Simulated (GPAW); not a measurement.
# Screening of a field by 1T-NbTe2 monolayer, part 2 of 2

How does 1T-NbTe2 monolayer screen a perpendicular field?

GPAW 26.7.0; GPAW, PAW setups; layer in a repeated cell with vacuum, relaxation of atoms and in-plane cell (the session's first sound run).

So far, dipole along the normal (e·Å): step 2 (relaxation) -9.7e-4; step 3 (plane waves, PBE) -6.6e-4; step 4 (In a field) -0.0812.

## Step 5: Field on

Level of this step: GPAW, PAW setups; slab in vacuum (GPAW).

Contents of run.py:

```python
import json
import numpy as np
from ase import Atoms
from gpaw import GPAW, PW
from gpaw.external import ConstantElectricField

slab = Atoms(
    ['Te', 'Nb', 'Te'],
    positions=[
        [1.82342, 1.05275, 7.00000],
        [0.00000, -0.00000, 8.85944],
        [0.00000, 2.10551, 10.71889]],
    cell=[[3.64684, 0.0, 0.0], [-1.82342, 3.15826, 0.0], [0.0, 0.0, 17.7189]],
    pbc=[True, True, False])

slab.calc = GPAW(mode=PW(400), xc='PBE', kpts={'size': (9, 9, 1), 'gamma': True},
                 occupations={'name': 'fermi-dirac', 'width': 0.05}, nbands='160%',
                 convergence={'density': 1e-05}, maxiter=200,
                 poissonsolver={'dipolelayer': 'xy'},
                 external=ConstantElectricField(-0.1, [0, 0, 1]),
                 symmetry={'tolerance': 1e-3}, txt='slab.txt')
result = {}
energy = slab.get_potential_energy()
fermi = slab.calc.get_fermi_level()
v = slab.calc.get_electrostatic_potential().mean((0, 1)) - fermi
n = slab.calc.get_pseudo_density().mean((0, 1))
L = slab.cell[2, 2]
z = np.arange(len(v)) * L / len(v)
low, high = slab.positions[:, 2].min(), slab.positions[:, 2].max()
below, above = np.interp([low - 4.8, high + 4.8], z, v)
slopes = [np.interp(x, z, np.gradient(v, z)) for x in (low - 4.8, high + 4.8)]
eps = np.array([[slab.calc.get_eigenvalues(k, s) for k in range(len(slab.calc.get_ibz_k_points()))]
                for s in range(slab.calc.get_number_of_spins())]) - fermi
top, bottom = eps[eps < 0].max(), eps[eps > 0].min()
dipole = slab.get_dipole_moment()[2]
print(f'energy {energy:.4f} eV, Fermi level {fermi:.4f} eV, dipole {dipole:.5f} e A')
print(f'potential 4.8 A off the faces, from the Fermi level: lower {below:.4f} eV, upper {above:.4f} eV')
print(f'slope of the potential there: lower {slopes[0]:.5f}, upper {slopes[1]:.5f} eV/A')
print(f'nearest levels on the mesh: {top:.4f} and {bottom:.4f} eV')
print('magnetic moment', round(slab.get_magnetic_moment(), 3))
result.update(energy=energy, fermi=fermi, dipole=dipole, below=below, above=above, slopes=slopes, edges=[top, bottom],
              z=z.tolist(), v=v.tolist(), n=n.tolist(), positions=slab.positions.tolist(),
              forces=slab.get_forces(apply_constraint=False).tolist(), moments=slab.get_magnetic_moments().tolist())
json.dump(result, open('result.json', 'w'))
```

Started as:

```
> OMP_NUM_THREADS=1 OPENBLAS_NUM_THREADS=1 python run.py
```

Output:

```text
energy -17.9958 eV, Fermi level 0.2119 eV, dipole -0.04060 e A
potential 4.8 A off the faces, from the Fermi level: lower 4.2858 eV, upper 4.9238 eV
slope of the potential there: lower -0.00020, upper 0.00037 eV/A
nearest levels on the mesh: -0.0476 and 0.0204 eV
magnetic moment 0.0
```

Run time: 44 s. Hardware: 1 thread of Intel Xeon Platinum 8375C at 2.90GHz (Ice Lake), shared host; peak memory 0.26 GiB.

This step gave:

- dipole along the normal: -0.04060 e·Å
- levels nearest the Fermi level on the mesh: -0.04758, 0.02036 eV from the Fermi level
- potential below the slab, the applied field's own ramp left out: 4.286 eV from the Fermi level
- potential above the slab, the applied field's own ramp left out: 4.924 eV from the Fermi level

The electrostatic potential energy of an electron (without an applied field's), less the Fermi level, planar mean by z:

```csv
z (Å),"electrostatic potential energy of an electron (without an applied field's), less the Fermi level, planar mean (eV)"
0.0,4.60
0.5,4.29
1.0,4.29
1.5,4.29
2.0,4.29
2.5,4.29
3.0,4.29
3.5,4.28
4.0,4.27
4.5,4.23
5.0,4.06
5.5,3.37
6.0,0.628
6.5,-8.60
7.0,-19.3
7.5,-9.46
8.0,-4.06
8.5,-11.7
9.0,-15.7
9.5,-5.97
10.0,-5.14
10.5,-16.3
11.0,-14.4
11.5,-1.74
12.0,3.16
12.5,4.48
13.0,4.81
13.5,4.89
14.0,4.92
14.5,4.92
15.0,4.92
15.5,4.92
16.0,4.92
16.5,4.92
17.0,4.92
17.5,4.80
```

The dipole is now -0.0406 e Å, against -6.6e-4 in the run without a field.

## Step 6: In a field

run.py: that of step 5 with these lines changed.

```diff
@@ -19,3 +19,3 @@
                  poissonsolver={'dipolelayer': 'xy'},
-                 external=ConstantElectricField(-0.1, [0, 0, 1]),
+                 external=ConstantElectricField(-0.05, [0, 0, 1]),
                  symmetry={'tolerance': 1e-3}, txt='slab.txt')
```

Output:

```text
energy -17.9943 eV, Fermi level 0.2123 eV, dipole -0.02029 e A
potential 4.8 A off the faces, from the Fermi level: lower 4.4447 eV, upper 4.7636 eV
slope of the potential there: lower -0.00023, upper 0.00032 eV/A
nearest levels on the mesh: -0.0476 and 0.0204 eV
magnetic moment 0.0
```

The job ended after 47 s (1 thread; peak memory 0.25 GiB).

## Step 7: In a field

run.py: that of step 6 with these lines changed.

```diff
@@ -19,3 +19,3 @@
                  poissonsolver={'dipolelayer': 'xy'},
-                 external=ConstantElectricField(-0.05, [0, 0, 1]),
+                 external=ConstantElectricField(0.05, [0, 0, 1]),
                  symmetry={'tolerance': 1e-3}, txt='slab.txt')
```

Output:

```text
energy -17.9943 eV, Fermi level 0.2123 eV, dipole 0.02029 e A
potential 4.8 A off the faces, from the Fermi level: lower 4.7636 eV, upper 4.4447 eV
slope of the potential there: lower -0.00032, upper 0.00023 eV/A
nearest levels on the mesh: -0.0476 and 0.0204 eV
magnetic moment 0.0
```

Run time: 46 s. Hardware: 1 thread; peak memory 0.25 GiB.

Electrostatic potential energy of an electron (without an applied field's), less the Fermi level, planar mean against z:

```
z (Å)  electrostatic potential energy of an electron (without an applied field's), less the Fermi level, planar mean (eV)
    0                                                                                                                4.60
    1                                                                                                                4.76
    2                                                                                                                4.76
    3                                                                                                                4.76
    4                                                                                                                4.75
    5                                                                                                                4.52
    6                                                                                                                1.03
    7                                                                                                               -19.0
    8                                                                                                               -3.94
    9                                                                                                               -15.7
   10                                                                                                               -5.31
   11                                                                                                               -14.8
   12                                                                                                                2.74
   13                                                                                                                4.34
   14                                                                                                                4.44
   15                                                                                                                4.44
   16                                                                                                                4.44
   17                                                                                                                4.44
```

## Step 8: Field on

run.py: that of step 7 with these lines changed.

```diff
@@ -19,3 +19,3 @@
                  poissonsolver={'dipolelayer': 'xy'},
-                 external=ConstantElectricField(0.05, [0, 0, 1]),
+                 external=ConstantElectricField(0.1, [0, 0, 1]),
                  symmetry={'tolerance': 1e-3}, txt='slab.txt')
```

Output:

```text
energy -17.9958 eV, Fermi level 0.2119 eV, dipole 0.04060 e A
potential 4.8 A off the faces, from the Fermi level: lower 4.9238 eV, upper 4.2858 eV
slope of the potential there: lower -0.00037, upper 0.00020 eV/A
nearest levels on the mesh: -0.0476 and 0.0204 eV
magnetic moment 0.0
```

It took 46 s on 1 thread; peak memory 0.25 GiB.

Electrostatic potential energy of an electron (without an applied field's), less the Fermi level, planar mean against z:

| z (Å) | electrostatic potential energy of an electron (without an applied field's), less the Fermi level, planar mean (eV) |
| --- | --- |
| 0.0 | 4.60 |
| 0.5 | 4.92 |
| 1.0 | 4.92 |
| 1.5 | 4.92 |
| 2.0 | 4.92 |
| 2.5 | 4.92 |
| 3.0 | 4.92 |
| 3.5 | 4.92 |
| 4.0 | 4.91 |
| 4.5 | 4.86 |
| 5.0 | 4.68 |
| 5.5 | 3.96 |
| 6.0 | 1.16 |
| 6.5 | -8.15 |
| 7.0 | -18.9 |
| 7.5 | -9.20 |
| 8.0 | -3.90 |
| 8.5 | -11.6 |
| 9.0 | -15.7 |
| 9.5 | -6.10 |
| 10.0 | -5.36 |
| 10.5 | -16.7 |
| 11.0 | -14.9 |
| 11.5 | -2.24 |
| 12.0 | 2.59 |
| 12.5 | 3.87 |
| 13.0 | 4.18 |
| 13.5 | 4.26 |
| 14.0 | 4.28 |
| 14.5 | 4.28 |
| 15.0 | 4.29 |
| 15.5 | 4.29 |
| 16.0 | 4.29 |
| 16.5 | 4.29 |
| 17.0 | 4.29 |
| 17.5 | 4.41 |

The dipole is now 0.0406 e Å, against -6.6e-4 in the run without a field.

## Step 9: Field on

run.py: that of step 8 with these lines changed.

```diff
@@ -19,3 +19,3 @@
                  poissonsolver={'dipolelayer': 'xy'},
-                 external=ConstantElectricField(0.1, [0, 0, 1]),
+                 external=ConstantElectricField(0.2, [0, 0, 1]),
                  symmetry={'tolerance': 1e-3}, txt='slab.txt')
```

Output:

```text
energy -18.0019 eV, Fermi level 0.2102 eV, dipole 0.08124 e A
potential 4.8 A off the faces, from the Fermi level: lower 5.2460 eV, upper 3.9695 eV
slope of the potential there: lower -0.00049, upper 0.00014 eV/A
nearest levels on the mesh: -0.0475 and 0.0204 eV
magnetic moment 0.0
```

Wall time 48 s (1 thread); peak memory 0.25 GiB.

Table of electrostatic potential energy of an electron (without an applied field's), less the Fermi level, planar mean by z:

z (Å), electrostatic potential energy of an electron (without an applied field's), less the Fermi level, planar mean (eV) and a bar from the least value:
```
        0        4.6 #############################
        1        5.2 ##############################
        2        5.2 ##############################
        3        5.2 ##############################
        4        5.2 ##############################
        5        5.0 ##############################
        6        1.4 #########################
        7      -18.7 
        8       -3.8 ###################
        9      -15.8 ####
       10       -5.5 #################
       11      -15.1 #####
       12        2.3 ##########################
       13        3.9 ############################
       14        4.0 ############################
       15        4.0 ############################
       16        4.0 ############################
       17        4.0 ############################
```

The dipole is now 0.0812 e Å, against -6.6e-4 in the run without a field.

## Step 10: Field on

run.py: that of step 9 with these lines changed.

```diff
@@ -19,3 +19,3 @@
                  poissonsolver={'dipolelayer': 'xy'},
-                 external=ConstantElectricField(0.2, [0, 0, 1]),
+                 external=ConstantElectricField(0.3, [0, 0, 1]),
                  symmetry={'tolerance': 1e-3}, txt='slab.txt')
```

Output:

```text
energy -18.0121 eV, Fermi level 0.2075 eV, dipole 0.12191 e A
potential 4.8 A off the faces, from the Fermi level: lower 5.5703 eV, upper 3.6548 eV
slope of the potential there: lower -0.00065, upper 0.00009 eV/A
nearest levels on the mesh: -0.0474 and 0.0204 eV
magnetic moment 0.0
```

The job ended after 46 s (1 thread; peak memory 0.25 GiB).

The electrostatic potential energy of an electron (without an applied field's), less the Fermi level, planar mean by z:

```
z (Å)  electrostatic potential energy of an electron (without an applied field's), less the Fermi level, planar mean (eV)
  0.0                                                                                                                4.61
  0.5                                                                                                                5.57
  1.0                                                                                                                5.57
  1.5                                                                                                                5.57
  2.0                                                                                                                5.57
  2.5                                                                                                                5.57
  3.0                                                                                                                5.57
  3.5                                                                                                                5.56
  4.0                                                                                                                5.55
  4.5                                                                                                                5.50
  5.0                                                                                                                5.30
  5.5                                                                                                                4.55
  6.0                                                                                                                1.70
  6.5                                                                                                               -7.69
  7.0                                                                                                               -18.6
  7.5                                                                                                               -8.93
  8.0                                                                                                               -3.73
  8.5                                                                                                               -11.6
  9.0                                                                                                               -15.8
  9.5                                                                                                               -6.22
 10.0                                                                                                               -5.59
 10.5                                                                                                               -17.0
 11.0                                                                                                               -15.3
 11.5                                                                                                               -2.74
 12.0                                                                                                                2.03
 12.5                                                                                                                3.27
 13.0                                                                                                                3.56
 13.5                                                                                                                3.63
 14.0                                                                                                                3.65
 14.5                                                                                                                3.65
 15.0                                                                                                                3.66
 15.5                                                                                                                3.65
 16.0                                                                                                                3.66
 16.5                                                                                                                3.66
 17.0                                                                                                                3.65
 17.5                                                                                                                4.03
```

The dipole is now 0.122 e Å, against -6.6e-4 in the run without a field.

## Step 11: The series

The members are put on one axis.

This step: induced dipole against applied field (GPAW 26.7.0).

Table of dipole along the normal by field:

```csv
field (V/Å),dipole along the normal (e·Å)
-0.200,-0.0812
-0.100,-0.0406
-0.050,-0.0203
0.000,-6.6e-4
0.050,0.0203
0.100,0.0406
0.200,0.0812
0.300,0.122
```

## Step 12: What came out

| Quantity | Value |
| --- | --- |
| work function, both faces | 4.61 eV |
| dipole along the normal | -6.6e-4 e Å, near the numerical noise |
| induced dipole per field | 0.406 e Å per V/Å |
| out-of-plane polarisability per area, α/(ε0 A) | 6.38 Å |

**Reading.** The field induces 0.406 e Å per V/Å, a polarisable thickness α/(ε0 A) of 6.38 Å beside 3.72 Å between the outermost nuclei. A perfect conductor would give the distance between its two image planes; a dielectric of thickness t gives t(1 - 1/ε). The induced dipole is linear in the field over this range. The starting lattice was a guess from atomic radii; the relaxation moved it by -11 %. The small printed dipole stands for a step of 10 meV from the lower to the upper face, and the probes find 2.5 meV; values this small are near the numerical noise of both. The cell holds an odd number of electrons, so without spin polarisation it must come out metallic and without a moment, whatever its true state. The layer's cell and atoms come from the relaxation; spin-orbit coupling and temperature are left out.

[Logs are printed without paths, hosts, clocks, repeated set-up lines and the standing remarks that a program may print on its own settings, such as how far it seeks lower states.]

[Hosts, paths, dates, database ids (printed as entryN), source tags and the programs' standing remarks are cut or masked in the printed files.]
